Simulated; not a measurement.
**What other settings do to the phonons of TiSi (model cell, started as zinc blende)**

Aim: a phonon run on TiSi (model cell, started as zinc blende) at the usual settings, then tests of other inputs against it.

Main program and level: unnamed code; DFT PBEsol, scalar-relativistic, plane waves, PAW.

This is a report of a sequence of runs, with most program output left out.

The structure was built from a prototype and need not be the compound's stable phase.

## 1. Set-up

Symmetry: F-43m, No. 216, cubic system. Conventional cell: a = 5.721 Å, b = 5.721 Å, c = 5.721 Å, α = 90.00°, β = 90.00°, γ = 90.00°. Nearest to Ti lie 4 Si at 2.48 Å. Nearest to Si lie 4 Ti at 2.48 Å. Farther neighbours are not listed.

## 2. Modes at Γ

The cell comes from relaxations at this level that are not shown. The zone centre comes first: it holds the modes that light can see, as far as symmetry allows. No field response is asked, and the gap on the mesh is small against the smearing.

File input.yaml:

```yaml
crystal:
  lattice:
    - [0.0, 2.8603676107, 2.8603676107]
    - [2.8603676107, 0.0, 2.8603676107]
    - [2.8603676107, 2.8603676107, 0.0]
  atoms:
    - { symbol: Ti, position: [0.0, 0.0, 0.0] }
    - { symbol: Si, position: [0.25, 0.25, 0.25] }
kpoints:
  mp_grid: { grid: [12, 12, 12] }
hamiltonian:
  xc: pbesol
scf:
  occupations: { method: gaussian, width: 0.1 }
output:
  eigenvalues: true
phonons:
  method: dfpt
```

Run with:

```sh
$ dft run input.yaml --threads 4 --pin off --max-ram 7168MiB --backend cpu --events-out ev --progress --plain --runs-dir out
```

Wall time 6.6 s (4 threads of Arm Neoverse V2, shared host); peak memory 0.59 GiB.

Numbers from this step:

```yaml
volume_per_atom: 23.40 Å³
gap_on_the_k_mesh: 0.04239 eV
sum_rule_residual_before_enforcement: 1.24e-5 eV/Å²
point_group: -43m
highest_optical_mode_at_the_zone_centre_no_lo_to_term: 324.1 cm⁻¹
lowest_optical_zone_centre_mode: 324.1 cm⁻¹
```

Without the LO-TO term. Patterns of degenerate modes are one choice out of their space. The modes at Γ (shares of kinetic energy by element, %):

```tsv
mode	frequency (cm⁻¹)	symmetry	Ti %	Si %
1	0.0	acoustic	63	37
2	0.0	acoustic	63	37
3	0.0	acoustic	63	37
4	324.1	T2	37	63
5	324.1	T2	37	63
6	324.1	T2	37	63
```

Displacements in mode 6 (324.1 cm⁻¹), the largest set to 1:
```
Ti1  0.00 -0.59  0.00
Si2  0.00  1.00  0.00
```

Before it was imposed, the acoustic sum rule was missed by 1.2e-5 eV/Å². Small misses are needed for a sound result but don't prove that mesh and cutoff are converged. The lowest optical mode is real, 324 cm⁻¹.

## 3. Phonons on a q mesh

Stability and thermal properties need the whole zone. Linear response on a 4×4×4 q mesh gives force constants as far as a supercell of that size would.

Edit input.yaml of step 2 so:

```diff
@@ -18 +18,8 @@
   method: dfpt
+  qmesh: [4, 4, 4]
+  temperatures: { t_max: 1000, t_step: 50 }
+  qpath:
+    path:
+      - [[0.0, 0.0, 0.0], [-0.5, -0.5, 0.0], [-0.375, -0.375, 0.25]]
+      - [[-0.375, 0.0, 0.375], [0.0, 0.0, 0.0], [0.0, 0.0, 0.5], [-0.5, -0.25, 0.25], [-0.5, -0.5, 0.0]]
+    npoints: 10
```

The job ended after 3 min (4 threads; peak memory 2.3 GiB).

Numbers from this step:

* sum-rule residual before enforcement: 1.06e-5 eV/Å²
* lowest frequency on the path: -105.7 cm⁻¹
* highest frequency on the path or at a solved wavevector: 363.5 cm⁻¹
* lowest mode on the q mesh (acoustic modes at Γ apart): -101.0 cm⁻¹

Frequencies (cm⁻¹) solved at each irreducible wavevector; negative means imaginary. Frequencies by wavevector, by row:

```tsv
q in reciprocal lattice units	star	mode 1	mode 2	mode 3	mode 4	mode 5	mode 6
0 0 0	1	0	0	0	324.1	324.1	324.1
0 0 0.25	8	-49	-49	100.2	331.4	331.4	358.4
0 0 -0.5	4	-60.7	-60.7	149.7	334.8	335.8	335.8
0 0.25 0.25	6	-69.1	-69.1	121.6	323.9	323.9	353.9
0 0.25 -0.5	24	-94.3	-75.8	188	316.8	321.4	324.6
0 0.25 -0.25	12	-86.9	-64.6	168.6	318.1	331	334.8
0 -0.5 -0.5	3	-89.8	-89.8	215.2	287.1	311	311
0.25 -0.5 -0.25	6	-101	-95.5	217	301.6	303.7	317.3
```

Symmetry leaves 8 wavevectors to solve. The lowest mode among them, the acoustic zeros apart, lies at q = (0.25, -0.5, -0.25) and is imaginary, 101.0i cm⁻¹, so the energy falls along it. Between them the interpolated path dips to 106i cm⁻¹.

## 4. Test: the unrelaxed cell

The change under test: the unrelaxed cell. Away from rest the second derivatives are not those of a minimum. Against the base run the input also has a 2×2×2 q mesh and a cap on SCF iterations.

Edit input.yaml of step 3 so:

```diff
@@ -2,5 +2,5 @@
   lattice:
-    - [0.0, 2.8603676107, 2.8603676107]
-    - [2.8603676107, 0.0, 2.8603676107]
-    - [2.8603676107, 2.8603676107, 0.0]
+    - [0.0, 2.77324, 2.77324]
+    - [2.77324, 0.0, 2.77324]
+    - [2.77324, 2.77324, 0.0]
   atoms:
@@ -14,2 +14,3 @@
   occupations: { method: gaussian, width: 0.1 }
+  max_iter: 50
 output:
@@ -18,3 +19,3 @@
   method: dfpt
-  qmesh: [4, 4, 4]
+  qmesh: [2, 2, 2]
   temperatures: { t_max: 1000, t_step: 50 }
```

The job ended after 25 s (4 threads; peak memory 0.87 GiB).

The run finished. A setting was moved off its sound value on purpose, so it serves as a test and not as the result.

The fault put into the input: phonons at the unrelaxed input cell.

## 5. Test: a typed displacement of 0.0005 Å

The change under test: a typed displacement of 0.0005 Å. A short step drowns in force noise and a long one picks up anharmonic terms. Against the base run the input also has finite displacements, to which this key belongs, in place of linear response, in a 2×2×2 supercell.

Edit input.yaml of step 4 so:

```diff
@@ -2,5 +2,5 @@
   lattice:
-    - [0.0, 2.77324, 2.77324]
-    - [2.77324, 0.0, 2.77324]
-    - [2.77324, 2.77324, 0.0]
+    - [0.0, 2.8603676107, 2.8603676107]
+    - [2.8603676107, 0.0, 2.8603676107]
+    - [2.8603676107, 2.8603676107, 0.0]
   atoms:
@@ -14,3 +14,2 @@
   occupations: { method: gaussian, width: 0.1 }
-  max_iter: 50
 output:
@@ -18,4 +17,4 @@
 phonons:
-  method: dfpt
-  qmesh: [2, 2, 2]
+  method: fd
+  supercell: [2, 2, 2]
   temperatures: { t_max: 1000, t_step: 50 }
@@ -26 +25,2 @@
     npoints: 10
+  amplitude: 0.0005
```

It took 79 s on 4 threads; peak memory 2.1 GiB.

Numbers from this step:

```yaml
atoms_in_the_supercell: 16
sum_rule_residual_before_enforcement: 1.03e-4 eV/Å²
miss_of_the_charge_sum_rule: 3.25e-4 e
estimated_error_of_the_dielectric_tensor: 0.3631
estimated_error_of_the_born_charges: 0.03317 e
lowest_frequency_on_the_path: -89.82 cm⁻¹
highest_frequency_on_the_path_or_at_a_solved_wavevector: 361.2 cm⁻¹
mean_high_frequency_dielectric_constant: 89.40
largest_born_charge_third_of_the_trace: 6.185 e
top_of_the_zone_centre_spectrum_with_the_field: 361.2 cm⁻¹
```

Without the LO-TO term. Patterns of degenerate modes are one choice out of their space. Modes at Γ, with each element's share of the kinetic energy:

```tsv
mode	frequency (cm⁻¹)	symmetry	Ti %	Si %
1	0.0	acoustic	63	37
2	0.0	acoustic	63	37
3	0.0	acoustic	63	37
4	324.1	T2	37	63
5	324.1	T2	37	63
6	324.1	T2	37	63
```

With finite displacements and a typed displacement of 0.0005 Å in place of linear response, the modes at Γ move by less than 0.1 cm⁻¹.

## 6. Test: Gaussian smearing 0.01 eV

The change under test: Gaussian smearing 0.01 eV. Smearing changes how the states near the Fermi level or the gap screen a displacement. Against the base run the input also has a 2×2×2 q mesh.

Edit input.yaml of step 5 so:

```diff
@@ -13,3 +13,3 @@
 scf:
-  occupations: { method: gaussian, width: 0.1 }
+  occupations: { method: gaussian, width: 0.01 }
 output:
@@ -17,4 +17,4 @@
 phonons:
-  method: fd
-  supercell: [2, 2, 2]
+  method: dfpt
+  qmesh: [2, 2, 2]
   temperatures: { t_max: 1000, t_step: 50 }
@@ -25,2 +25 @@
     npoints: 10
-  amplitude: 0.0005
```

It took 44 s on 4 threads; peak memory 1.1 GiB.

Numbers from this step:

```
gap on the k-mesh                                       : 0.04087 eV
sum-rule residual before enforcement                    : 5.71e-5 eV/Å²
lowest frequency on the path                            : -88.18 cm⁻¹
highest frequency on the path or at a solved wavevector : 359.5 cm⁻¹
highest optical mode at the zone centre (no LO-TO term) : 322.2 cm⁻¹
lowest optical zone-centre mode                         : 322.2 cm⁻¹
top of the zone-centre spectrum with the field          : 359.5 cm⁻¹
lowest mode on the q mesh (acoustic modes at Γ apart)   : -88.18 cm⁻¹
```

Frequencies (cm⁻¹) solved at each irreducible wavevector; negative means imaginary. Frequencies by wavevector, by row:

```tsv
q in reciprocal lattice units	star	mode 1	mode 2	mode 3	mode 4	mode 5	mode 6
0 0 0	1	0	0	0	322.2	322.2	322.2
0 0 -0.5	4	-60.8	-60.8	149.7	335.4	335.9	335.9
0 -0.5 -0.5	3	-88.2	-88.2	219	282.8	307.9	307.9
```

Without the LO-TO term. Patterns of degenerate modes are one choice out of their space. Modes at Γ, with each element's share of the kinetic energy:

```tsv
mode	frequency (cm⁻¹)	symmetry	Ti %	Si %
1	0.0	acoustic	63	37
2	0.0	acoustic	63	37
3	0.0	acoustic	63	37
4	322.2	T2	37	63
5	322.2	T2	37	63
6	322.2	T2	37	63
```

With Gaussian smearing 0.01 eV the modes at Γ move by up to 1.9 cm⁻¹.

## 7. Summary of results

```
highest optical mode at the zone centre (no LO-TO term), base                             : 324 cm⁻¹
lowest optical zone-centre mode, base                                                     : 324 cm⁻¹
highest optical mode at the zone centre (no LO-TO term), a typed displacement of 0.0005 Å : 324 cm⁻¹
lowest optical zone-centre mode, a typed displacement of 0.0005 Å                         : 324 cm⁻¹
highest optical mode at the zone centre (no LO-TO term), Gaussian smearing 0.01 eV        : 322 cm⁻¹
lowest optical zone-centre mode, Gaussian smearing 0.01 eV                                : 322 cm⁻¹
```

**Reading.** Of the tests that ran, the largest move (40.6 cm⁻¹) comes with the unrelaxed cell. With the unrelaxed cell the modes at Γ move by up to 40.6 cm⁻¹, and the result is not to be trusted. With finite displacements and a typed displacement of 0.0005 Å in place of linear response, the modes at Γ move by less than 0.1 cm⁻¹. With Gaussian smearing 0.01 eV the modes at Γ move by up to 1.9 cm⁻¹. The base run itself has imaginary modes: it ran to its end, but the structure is not a minimum. With no gap, or one that is small against the smearing, the frequencies hang on the k mesh and the smearing, most of all near Kohn anomalies. The program warns that the interpolation holds no quadrupole term, so branches close to Γ can be off in this crystal. So large a dielectric constant goes with a nearly closed gap, and the tensors of the field response are rough. A phonon run warned that its eigensolver left some bands unconverged in a pass. The starting cell was built on a prototype and not taken from a measurement, so the phase need not exist. These are harmonic frequencies at zero temperature: anharmonic shifts, linewidths and thermal expansion are left out.

[Logs are printed without paths, hosts, clocks, repeated set-up lines and the standing remarks that a program may print on its own settings, such as how far it seeks lower states.]

[Hosts, paths, dates, database ids (printed as entryN), source tags and the programs' standing remarks are cut or masked in the printed files.]
